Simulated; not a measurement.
# O on Ag(110), shortbridge start, 2x2 cell: work function, bands and core levels, part 3 of 4

What would XPS and UPS show for O on Ag(110), shortbridge start, 2x2 cell? Spin–orbit coupling is left out of the bands throughout.

DFT, PBE, plane-wave PAW, scalar-relativistic; PAW set soft_1.

So far, work function, upper face (eV): step 2 (the clean face) 4.22; step 3 (relaxing the atoms) 5.11.

### Step 4. Bands by layer (continued)

A(k,E), bottom over k along the path and E. Zero: Fermi level.

Ten even steps from '0' (0.05 eV⁻¹) to '9' (4.95 eV⁻¹), each cell a mean:
```
0001000000000000100001100000011000100
1110010000000000001111000000000100011
0110000000000000011100001111000011000
1000100000000000000001111101100001101
1000000000000000002222100000110000111
0111000000000000001100000000011000000
0010000000000000010000000000001100000
0000000000000000000000000000000111000
1100000000000000100000000000000011111
1100000000000001100000000000000011111
2211111111111122122211111221100011222
8776655555555567777776666666643333478
6677777777788887777788765555677567766
6666787777667765544445666555568997666
8887777777776544444444455666778998888
4444444555666665555555556777787777554
4444443333344544333334444444333343444
2333333333222234444444332222211112222
1111111111111000001000000000000000001
0000001111100000000000000000000000000
0000000000000000000000000000000000000
0000000000000000000000000000000000000
```
Columns: k along the path (Å⁻¹) from 0 to 3.66 (not evenly spaced); rows upwards: E (eV) from -7.7 to 2.24.

Peaks of A(k,E) at the labelled points: for each region the eleven nearest the zero at most, each over 6 % of that point's highest, less those above the energy where the solved bands run out; weight and spread sum the levels within three half widths or 0.3 eV, so near peaks share levels. Peaks of the spectral function, the first 40 of 158 rows:

```
point  weight on  E (eV)  A (1/eV)  weight near the peak  rms spread of levels (eV)
    X      total   -5.16      5.55                 4.456                      0.253
    X      total   -4.38     9.882                 7.652                      0.224
    X      total    -3.9     7.962                 6.742                      0.264
    X      total   -2.98     10.31                 9.023                      0.224
    X      total   -2.16      2.56                  1.44                      0.252
    X      total   -1.64     2.501                 1.486                       0.19
    X      total   -1.02     1.434                 0.882                       0.18
    X      total   -0.06     1.976                 1.031                      0.095
    X      total    0.58     1.479                 0.662                      0.134
    X      total    1.72     1.785                 1.095                       0.13
    X      total    2.16     0.817                 0.884                      0.201
    X        top   -2.96     2.268                 2.148                      0.244
    X        top   -2.06     1.038                 0.645                      0.228
    X        top    -1.6      0.88                 0.623                      0.212
    X        top   -1.02     0.511                 0.423                      0.191
    X        top   -0.62      0.65                 0.587                      0.315
    X        top   -0.18     0.522                 0.444                      0.253
    X        top    0.58     0.197                 0.113                      0.169
    X        top    0.92     0.242                 0.125                      0.177
    X        top    1.52     0.402                 0.264                      0.134
    X        top    2.16       0.2                 0.176                      0.211
    X     middle    -5.9     2.367                 1.523                      0.174
    X     middle   -5.08     2.089                   1.8                      0.255
    X     middle    -4.4     3.958                 3.006                      0.215
    X     middle   -3.88     2.608                 2.361                      0.282
    X     middle    -3.2     3.024                 3.131                      0.268
    X     middle   -2.86     3.384                 2.654                      0.203
    X     middle   -1.66     0.716                 0.447                      0.197
    X     middle   -1.04     0.399                 0.192                      0.159
    X     middle   -0.04     0.662                 0.351                      0.088
    X     middle    0.58     0.418                  0.17                       0.11
    X     middle    1.72     0.413                 0.235                      0.132
    X     bottom   -5.76     1.678                 1.164                      0.209
    X     bottom    -5.2     2.548                 1.394                      0.166
    X     bottom   -4.38     4.661                   3.5                       0.21
    X     bottom    -3.9     3.378                 2.773                      0.256
    X     bottom   -3.02     4.676                 3.641                      0.204
    X     bottom   -1.66     0.815                 0.342                      0.112
    X     bottom   -0.84     0.444                 0.213                      0.128
    X     bottom   -0.04     0.874                 0.432                      0.073
```

The DOS has structure finer than the step of the table below, so its rows give means over 1 eV, whole bins alone (the curve runs from -19.4 to 5.33 eV). Peaks (eV: height): total -17.4: 11.2, -3.1: 84.3; Ag 4d -3.1: 81.8; Ag 5s -5.7: 5.70, 0.0: 4.01, 1.4: 4.21, 1.9: 4.31; O 2p -5.6: 4.11, -1.9: 4.33, -0.7: 4.64; Ag 5p* 2.0: 4.04, 3.7: 5.73, 5.2: 10.1.

* holds the states left over by the projection beside any projected weight of its own. Table of DOS by E, zero at the Fermi level; means over each step; values in states/eV/cell:

```csv
E (eV),total,Ag 4d,Ag 5s,O 2p,Ag 5p*,O 2s
-18,0.609,0.0253,0.0506,0.00200,8.7e-4,0.529
-17,5.39,0.201,0.326,0.0161,0.00938,4.82
-16,0.00351,1.1e-4,1.5e-4,1.2e-5,0,0.00322
-15,0,0,0,0,0,0
-14,0,0,0,0,0,0
-13,0,0,0,0,0,0
-12,0,0,0,0,0,0
-11,0,0,0,0,0,0
-10,0,0,0,0,0,0
-9,0,0,0,0,0,0
-8,0,0,0,0,0,0
-7,0.378,0.0297,0.331,0.0108,0.00378,0.00296
-6,18.3,12.8,3.52,1.77,0.0982,0.0434
-5,54.3,48.0,3.26,2.56,0.342,0.0682
-4,68.0,63.7,1.97,1.77,0.448,0.0431
-3,64.9,62.2,1.59,0.852,0.221,0.0818
-2,11.6,5.72,2.49,3.00,0.315,0.0570
-1,10.4,3.20,2.82,3.82,0.512,0.0451
0,7.22,1.52,3.16,1.63,0.887,0.0276
1,6.49,0.704,3.44,0.569,1.73,0.0494
2,7.56,0.498,3.36,0.402,3.24,0.0603
3,7.13,0.280,2.26,0.315,4.21,0.0567
4,8.66,0.254,2.65,0.310,5.41,0.0427
```

This run's widths, added to any smearing of the DOS itself: Gaussian 0.1 eV, Lorentzian 0.05 eV. Table of intensity by binding energy, zero at the Fermi level; values in % of the maximum within 13 eV:

| binding energy (eV) | 21.2 eV | 60 eV | 250 eV | 1486.7 eV | 5414.7 eV |
| --- | --- | --- | --- | --- | --- |
| -1 | 0.151 | 0.135 | 0.122 | 0.108 | 0.118 |
| 0 | 4.11 | 3.45 | 2.58 | 1.80 | 2.74 |
| 1 | 13.9 | 11.8 | 8.61 | 5.73 | 7.37 |
| 2 | 19.5 | 17.8 | 13.9 | 10.2 | 11.2 |
| 3 | 98.9 | 99.2 | 99.2 | 98.2 | 97.9 |
| 4 | 78.1 | 69.0 | 74.7 | 79.1 | 81.3 |
| 5 | 58.3 | 47.8 | 53.7 | 57.5 | 60.2 |
| 6 | 12.1 | 9.93 | 9.82 | 9.28 | 10.9 |
| 7 | 0.349 | 0.295 | 0.317 | 0.328 | 0.367 |
| 8 | 0.155 | 0.134 | 0.143 | 0.147 | 0.156 |
| 9 | 0.0920 | 0.0802 | 0.0857 | 0.0874 | 0.0921 |
| 10 | 0.0617 | 0.0543 | 0.0583 | 0.0588 | 0.0619 |
| 11 | 0.0445 | 0.0397 | 0.0430 | 0.0427 | 0.0450 |
| 12 | - | 0.0308 | 0.0340 | 0.0329 | 0.0347 |
| 13 | - | 0.0251 | 0.0290 | 0.0266 | 0.0283 |
| 14 | - | 0.0221 | 0.0277 | 0.0231 | 0.0250 |
| 15 | - | 0.0226 | 0.0338 | 0.0233 | 0.0262 |
| 16 | - | 0.0408 | 0.0824 | 0.0404 | 0.0493 |
| 17 | - | 3.15 | 7.80 | 3.01 | 3.93 |
| 18 | - | 0.0800 | 0.182 | 0.0772 | 0.0991 |
| 19 | - | 0.0189 | 0.0346 | 0.0189 | 0.0224 |

Maxima picked by a test of local sharpness, so broad peaks and shoulders can be missing; peaks within 0.45 eV of a curve's cut are left out. Valence peaks, by row:

```csv
photon energy (eV),binding energy (eV),height (% of the maximum within 13 eV),main shell,its share (%)
21.2,5.5,53.52,Ag 4d,82.5
21.2,4.05,78.49,Ag 4d,94.15
21.2,3.05,100,Ag 4d,97.91
21.2,1.9,20.62,Ag 4d,50.31
21.2,0.65,14.64,O 2p,71.4
60,17.35,6.639,O 2s,86.1
60,16.9,4.095,O 2s,86.17
60,5.5,42.25,Ag 4d,85.76
60,4.05,69.38,Ag 4d,95.76
60,3,100,Ag 4d,98.67
60,1.9,18.58,Ag 4d,64.75
60,0.65,11.7,O 2p,56.52
250,17.35,16.42,O 2s,94.94
250,16.9,10.1,O 2s,95.31
250,5.5,46.76,Ag 4d,92.74
250,4.05,75.05,Ag 4d,97.79
250,3,100,Ag 4d,99.1
250,1.95,14.4,Ag 4d,76.29
250,0.65,7.805,Ag 4d,56.06
1487,17.35,6.388,O 2s,88.64
1487,5.45,49.01,Ag 4d,98.14
1487,4.05,79.28,Ag 4d,99.42
1487,3.05,100,Ag 4d,99.68
1487,1.95,10.5,Ag 4d,93.27
5415,17.35,8.436,O 2s,87.02
5415,16.9,5.067,O 2s,89.45
5415,5.5,52.52,Ag 4d,93.03
5415,4.05,81.5,Ag 4d,97.97
5415,3.05,100,Ag 4d,98.87
5415,1.95,11.54,Ag 4d,80.33
5415,0.25,5.278,Ag 4d,55.29
```

From the Fermi level. Table of planar mean, electrostatic potential by z:

z (Å), planar mean, electrostatic potential (eV) and a bar from the least value:
```
      0.0       4.55 ############################
      0.5       4.35 ############################
      1.0       4.19 ###########################
      1.5       4.19 ###########################
      2.0       4.19 ###########################
      2.5       4.19 ###########################
      3.0       4.19 ###########################
      3.5       4.19 ###########################
      4.0       4.19 ###########################
      4.5       4.18 ###########################
      5.0       4.14 ###########################
      5.5       4.03 ###########################
      6.0       3.62 ##########################
      6.5       1.96 #####################
      7.0      -3.05 #######
      7.5      -4.61 ###
      8.0      -5.05 #
      8.5      -5.13 #
      9.0      -5.05 #
      9.5      -5.22 #
     10.0      -5.20 #
     10.5      -5.02 ##
     11.0      -5.00 ##
     11.5      -4.45 ###
     12.0      -5.57 
     12.5      -4.21 ####
     13.0      -2.15 ##########
     13.5      -4.11 ####
     14.0      -4.80 ##
     14.5      -1.07 #############
     15.0       3.32 #########################
     15.5       4.76 #############################
     16.0       5.03 ##############################
     16.5       5.09 ##############################
     17.0       5.11 ##############################
     17.5       5.11 ##############################
     18.0       5.11 ##############################
     18.5       5.11 ##############################
     19.0       5.11 ##############################
     19.5       5.11 ##############################
     20.0       5.11 ##############################
     20.5       5.11 ##############################
     21.0       5.10 ##############################
     21.5       4.89 #############################
     22.0       4.69 #############################
```

Shapes are the site's partial DOS without matrix elements, which overweights lines from ligand s bands. Table of intensity by emission energy less the core level's binding energy, zero at the Fermi level; read off at these points; values in % of the unpolarised maximum:

```csv
emission energy less the core level's binding energy (eV),O K,"O K, E along x","O K, E along y","O K, E along z",Ag L-beta2
-19.0,0.0450,0.0466,0.0405,0.0477,0.994
-18.0,0.137,0.128,0.0480,0.235,1.20
-17.0,0.405,0.586,0.0661,0.562,1.40
-16.0,0.0876,0.118,0.0633,0.0814,1.56
-15.0,0.0772,0.0822,0.0741,0.0749,1.79
-14.0,0.0909,0.0963,0.0893,0.0867,2.15
-13.0,0.111,0.119,0.110,0.105,2.64
-12.0,0.141,0.152,0.139,0.131,3.35
-11.0,0.186,0.203,0.183,0.169,4.40
-10.0,0.258,0.290,0.254,0.231,6.04
-9.0,0.393,0.455,0.382,0.339,8.84
-8.0,0.706,0.871,0.666,0.578,14.2
-7.0,2.63,4.15,1.84,1.91,25.8
-6.0,44.6,70.4,37.7,25.7,50.6
-5.6,70.8,91.9,73.4,47.0,63.8
-5.4,74.0,88.0,78.4,55.7,70.5
-5.0,66.8,71.6,66.0,62.7,82.7
-4.0,47.2,41.8,56.4,43.3,99.8
-3.0,27.4,24.8,31.0,26.5,86.5
-2.0,78.0,73.2,85.0,75.8,52.0
-1.7,95.4,91.2,98.9,96.0,43.1
-1.5,99.6,95.9,98.1,105,38.1
-1.4,99.9,95.8,95.4,108,35.8
-1.0,95.2,80.5,78.9,126,28.2
-0.8,90.0,67.6,71.4,130,25.1
0.0,35.7,18.6,37.9,46.8,16.1
1.0,2.02,1.38,2.03,2.46,9.79
```

Sums over each group's atoms; left-over states aren't shared out by site. Site centres, by row:

```csv
group,element,shell,occupied states,centre of occupied part (eV),centre up to the window's top (eV)
adsorbate,O,2s,5.713,-16.32,-15.58
adsorbate,O,2p,15,-2.872,-2.237
layer 1,Ag,5s,2.967,-3.971,-0.305
layer 1,Ag,4d,39.08,-3.568,-3.464
layer 2,Ag,5s,3.313,-4.253,-1.108
layer 2,Ag,4d,39.37,-3.907,-3.838
layer 3,Ag,5s,3.638,-4.155,-1.189
layer 3,Ag,4d,39.4,-4.136,-4.066
other layers,Ag,5s,8.038,-3.202,-0.805
other layers,Ag,4d,79.12,-4.051,-4
```

Window up to 5.3 eV. Shell moments, by row:

```csv
element,shell,occupied states an atom,centre of occupied part (eV),rms width of occupied part (eV),centre up to the window's top (eV),rms width up to the window's top (eV)
O,2s,1.904,-16.32,3.382,-15.58,4.933
O,2p,5.001,-2.872,1.978,-2.237,2.539
Ag,5s,0.8978,-3.716,2.832,-0.8426,3.876
Ag,5p*,0.1168,-2.629,2.058,3.014,2.32
Ag,4d,9.849,-3.943,1.128,-3.874,1.296
```

Recipe: projected DOS times atomic cross section and asymmetry factor (unpolarised light, 45° from the beam), occupied states only, Fermi edge at 300 K, a Lorentzian width of 0.05 eV growing by 0 eV per eV of binding energy, and a resolution of 0.1 eV. Each atom is damped by exp[−depth/(λ cos θ)], θ = 60° from the normal, λ from the universal curve. Curves are cut 10 eV under the photon energy, above any shell that the free atom's threshold puts out of reach, or at the lower edge of the window: 11.2 eV at 21.2 eV, 19.4 eV at 60 eV, 19.4 eV at 250 eV, 19.4 eV at 1486.7 eV and 19.4 eV at 5414.7 eV. A star in tables and legends marks shells that hold the states left over by the projection (0.9 % of the filled ones), a stand-in for orbitals that the files don't project on. Matrix elements of the solid and inelastic losses aren't modelled, nor non-dipole terms, which matter above 3 keV.

Share of each shell in the spectrum's area (%), by photon energy:

| shell | 21.2 eV | 60 eV | 250 eV | 1486.7 eV | 5414.7 eV |
| --- | --- | --- | --- | --- | --- |
| O 2s | 0.0 | 1.5 | 4.0 | 1.5 | 1.8 |
| O 2p | 13.7 | 9.6 | 4.4 | 0.3 | 0.1 |
| Ag 5s | 0.0 | 0.1 | 0.5 | 1.0 | 4.8 |
| Ag 4d | 86.3 | 88.8 | 91.1 | 97.1 | 93.2 |

Regions along c: top from 12.8 to 18.3 Å, middle from 9.7 to 12.4 Å, bottom from 3.5 to 9.7 Å.

The largest force component on a free atom is 0.012 eV/Å, so the atoms are at rest for these settings too. At the Fermi level the DOS is 8.54 states/eV a cell.

### Step 5. Z+1 stand-in on atom 4

System of this step: CdAg19O3. The cell holds 23 atoms: 3 O, 1 Cd and 19 Ag. Its edges and angles: a = 8.300 Å, b = 5.869 Å, c = 22.319 Å, α = 90.0°, β = 90.0°, γ = 90.0°. It derives from Ag. Regions: ad, 3 atoms (3 O); L1, 4 atoms (1 Cd and 3 Ag); L2, 4 atoms (4 Ag); L3, 4 atoms (4 Ag); rest, 8 atoms (8 Ag). Vacuum lies along c.

An atom with a screened core hole acts much like the next element, so total energies with that element on different sites give core-level shifts.

The input, input.yaml:

```yaml
crystal:
  lattice:
    - [8.3, 0.0, 0.0]
    - [0.0, 5.8689862838, 0.0]
    - [0.0, 0.0, 22.3189862838]
  atoms:
    - { symbol: O, position: [0.0548968945, 0.25, 0.6192486832] }
    - { symbol: O, position: [0.697876932, 0.75, 0.6425731367] }
    - { symbol: O, position: [0.0202597568, 0.75, 0.545521969] }
    - { symbol: Cd, position: [-0.1190047058, 0.0019240127, 0.6298983799] }
    - { symbol: Ag, position: [0.516875808, 0.0093656085, 0.6010844412] }
    - { symbol: Ag, position: [-0.1190047058, 0.4980759873, 0.6298983799] }
    - { symbol: Ag, position: [0.516875808, 0.4906343915, 0.6010844412] }
    - { symbol: Ag, position: [0.2442583104, 0.25, 0.5490175811] }
    - { symbol: Ag, position: [0.7509072125, 0.25, 0.5303707052] }
    - { symbol: Ag, position: [0.2783428801, 0.75, 0.5370585953] }
    - { symbol: Ag, position: [0.7413245734, 0.75, 0.5272809207] }
    - { symbol: Ag, position: [0.0, 0.0, 0.467516446] }
    - { symbol: Ag, position: [0.5, 0.0, 0.467516446] }
    - { symbol: Ag, position: [0.0, 0.5, 0.467516446] }
    - { symbol: Ag, position: [0.5, 0.5, 0.467516446] }
    - { symbol: Ag, position: [0.25, 0.25, 0.401776607] }
    - { symbol: Ag, position: [0.75, 0.25, 0.401776607] }
    - { symbol: Ag, position: [0.25, 0.75, 0.401776607] }
    - { symbol: Ag, position: [0.75, 0.75, 0.401776607] }
    - { symbol: Ag, position: [0.0, 0.0, 0.336036767] }
    - { symbol: Ag, position: [0.5, 0.0, 0.336036767] }
    - { symbol: Ag, position: [0.0, 0.5, 0.336036767] }
    - { symbol: Ag, position: [0.5, 0.5, 0.336036767] }
kpoints:
  mp_grid: { grid: [6, 6, 1] }
scf:
  occupations: { method: fermi_dirac, width: 0.05 }
  n_extra_bands: 19
hamiltonian:
  xc: pbe
  pseudopotentials: { kind: paw, paw: { folder: soft_1 } }
output:
  forces: true
  write_potential: true
  volumetric_format: []
efield:
  axis: 3
  dipole_correction: true
```

On the command line:

```
dft run input.yaml --threads 8 --pin off --max-ram 40960MiB --backend cuda --events-out ev --progress --plain --runs-dir out
```

Numbers of over 12 decimals in the logs are rounded to 6 here.

The log of the run:

```text
[...]
Crystal: 23 atoms, lattice volume = 1087.216 Å³
Basis set: ecut = 420 eV, 21191 PW (Γ), exchange–correlation on 120×80×300 points (8 copies of the dense FFT grid, shifted against one another)
Bands: 219, of which v1, the nominal top of the filled ones, is band 200 counted from 1 (199 counted from 0)
Symmetry: 1 space group operations
[...]
k-points: 20 of 36 (time reversal used)
[...]
SCF iter   1: F=—  HF=-154179.346523 eV  |F-HF|=—  |Δ(HF+E_count)|=         —  Δρ=5.92e-2  dr2=5.58e1  ethr=3.10e-3  p=0.000 e·Å  D=1.30e-6 V/Å  ΔV_dip=-0.00 eV  dr2_dipole=3.30e0  V_vac-E_F(+/−)=4.92/4.92 eV  ⟨swp⟩=6.2  Hψ=17225  notcnv=0  defer=48
[...]
SCF iter   5: F=—  HF=-154167.747271 eV  |F-HF|=—  |Δ(HF+E_count)|=   1.60e-1  Δρ=2.25e-3  dr2=1.01e-1  ethr=2.27e-4  p=-0.086 e·Å  D=-1.44e-2 V/Å  ΔV_dip=0.32 eV  dr2_dipole=9.35e-3  V_vac-E_F(+/−)=4.58/4.26 eV  ⟨swp⟩=2.0  Hψ=6647  notcnv=0  defer=168
[...]
SCF 1 converged in 11 iterations: F = -154167.739523 eV  dr2 = 7.72e-8
[...]
SCF converged after 11 iterations
[...]
```

Wall time 5.6 s (1 × NVIDIA GB200 with 8 threads of Arm Neoverse V2, shared host); peak memory 1.9 GiB; 17 s of CPU time.

This run has no spin polarisation although its electron count is odd.

This step gave:

- free energy: -154167.7395 eV
- energy at zero smearing: -154167.7120 eV
- smearing term TS: 0.05508 eV
- Fermi energy: 2.618 eV
- symmetry operations: 1

### Step 6. Z+1 stand-in on atom 7

System of this step: CdAg19O3. The cell holds 23 atoms: 3 O, 19 Ag and 1 Cd. Cell: a = 8.300 Å, b = 5.869 Å, c = 22.319 Å, α = 90.0°, β = 90.0°, γ = 90.0°. It derives from Ag. Regions: ad, 3 atoms (3 O); L1, 4 atoms (3 Ag and 1 Cd); L2, 4 atoms (4 Ag); L3, 4 atoms (4 Ag); rest, 8 atoms (8 Ag). Vacuum lies along c.

The same swap on atom 7.

input.yaml, as its differences from that of step 5:

```diff
@@ -9,6 +9,6 @@
     - { symbol: O, position: [0.0202597568, 0.75, 0.545521969] }
-    - { symbol: Cd, position: [-0.1190047058, 0.0019240127, 0.6298983799] }
+    - { symbol: Ag, position: [-0.1190047058, 0.0019240127, 0.6298983799] }
     - { symbol: Ag, position: [0.516875808, 0.0093656085, 0.6010844412] }
     - { symbol: Ag, position: [-0.1190047058, 0.4980759873, 0.6298983799] }
-    - { symbol: Ag, position: [0.516875808, 0.4906343915, 0.6010844412] }
+    - { symbol: Cd, position: [0.516875808, 0.4906343915, 0.6010844412] }
     - { symbol: Ag, position: [0.2442583104, 0.25, 0.5490175811] }
```

The log of the run:

```text
[...]
Crystal: 23 atoms, lattice volume = 1087.216 Å³
Basis set: ecut = 420 eV, 21191 PW (Γ), exchange–correlation on 120×80×300 points (8 copies of the dense FFT grid, shifted against one another)
Bands: 219, of which v1, the nominal top of the filled ones, is band 200 counted from 1 (199 counted from 0)
Symmetry: 1 space group operations
[...]
k-points: 20 of 36 (time reversal used)
[...]
SCF iter   1: F=—  HF=-154179.306569 eV  |F-HF|=—  |Δ(HF+E_count)|=         —  Δρ=5.95e-2  dr2=5.75e1  ethr=3.10e-3  p=0.000 e·Å  D=1.33e-6 V/Å  ΔV_dip=-0.00 eV  dr2_dipole=3.82e0  V_vac-E_F(+/−)=4.92/4.92 eV  ⟨swp⟩=6.3  Hψ=17190  notcnv=0  defer=46
[...]
SCF iter   5: F=—  HF=-154167.389992 eV  |F-HF|=—  |Δ(HF+E_count)|=   3.97e-1  Δρ=5.07e-3  dr2=9.40e-1  ethr=9.51e-4  p=-0.142 e·Å  D=-2.36e-2 V/Å  ΔV_dip=0.53 eV  dr2_dipole=1.99e-1  V_vac-E_F(+/−)=4.86/4.33 eV  ⟨swp⟩=2.1  Hψ=5538  notcnv=0  defer=163
[...]
SCF 1 converged in 13 iterations: F = -154167.310683 eV  dr2 = 1.81e-8
[...]
SCF converged after 13 iterations
[...]
```

Run time: 5.3 s. Hardware: 1 × NVIDIA GB200 with 8 threads; peak memory 1.9 GiB.

This step gave:

```yaml
free_energy: -154167.3107 eV
energy_at_zero_smearing: -154167.2824 eV
smearing_term_ts: 0.05648 eV
fermi_energy: 2.504 eV
```

(Part 3 of 4 ends here.)

[Logs are printed without paths, hosts, clocks, repeated set-up lines and the standing remarks that a program may print on its own settings, such as how far it seeks lower states.]

[Hosts, paths, dates, database ids (printed as entryN), source tags and the programs' standing remarks are cut or masked in the printed files.]

[Maps of the electrostatic potential energy from the program leave out the sawtooth potential of an applied field or a dipole correction, so their vacuum need not be flat; work functions include it.]
